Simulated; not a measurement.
Entries from a set of simulations; values are calculated unless marked as measured.

VSi2As4 bilayer (AB) in a perpendicular field. The cell holds 14 atoms: 8 As, 4 Si and 2 V. Cell: a = 3.583 Å, b = 3.583 Å, c = 40.602 Å, α = 90.0°, β = 90.0°, γ = 120.0°. Regions: layer 1: VSi2As4, 7 atoms (4 As, 2 Si and 1 V); layer 2: VSi2As4, 7 atoms (4 As, 2 Si and 1 V). Vacuum lies along c. The calculation used plane-wave DFT, PBE-D3(BJ), built-in PAW (and 2 further levels or steps), with cutoff 420 eV, 18×18×1 k-mesh, Fermi-Dirac occupations, smearing width 0.05 eV, collinear spin, 2 layers, stack VSi2As4 bilayer (AB), PAW set soft 2, starting moments on As, Si and V, summing to 0.01 μB in one of its runs. The gap without field is none, the work function, upper face is 4.97 eV and the equivalent conductor thickness, atoms held is 24.6 Å. It took 9 runs, 75 min in all on 4 threads of Arm Neoverse V1, shared host (the runs of this entry). The induced dipole equals that of a perfect conductor 24.61 Å thick, while the outer atoms lie 22.60 Å apart. There is no gap over 0.03 eV, with or without the field. The run is spin-polarised, with a total moment of 0.01 μB a cell (absolute 2.41). The program's warnings: xc potential rough in thin density. Spin-orbit coupling is left out. The outer anions sit over the metal atoms, one of several polytypes of such layers and not the lowest for every compound.

[Hosts, paths, dates, database ids (printed as entryN), source tags and the programs' standing remarks are cut or masked in the printed files.]

[Maps of the electrostatic potential energy from the program leave out the sawtooth potential of an applied field or a dipole correction, so their vacuum need not be flat; planar profiles and work functions include it.]
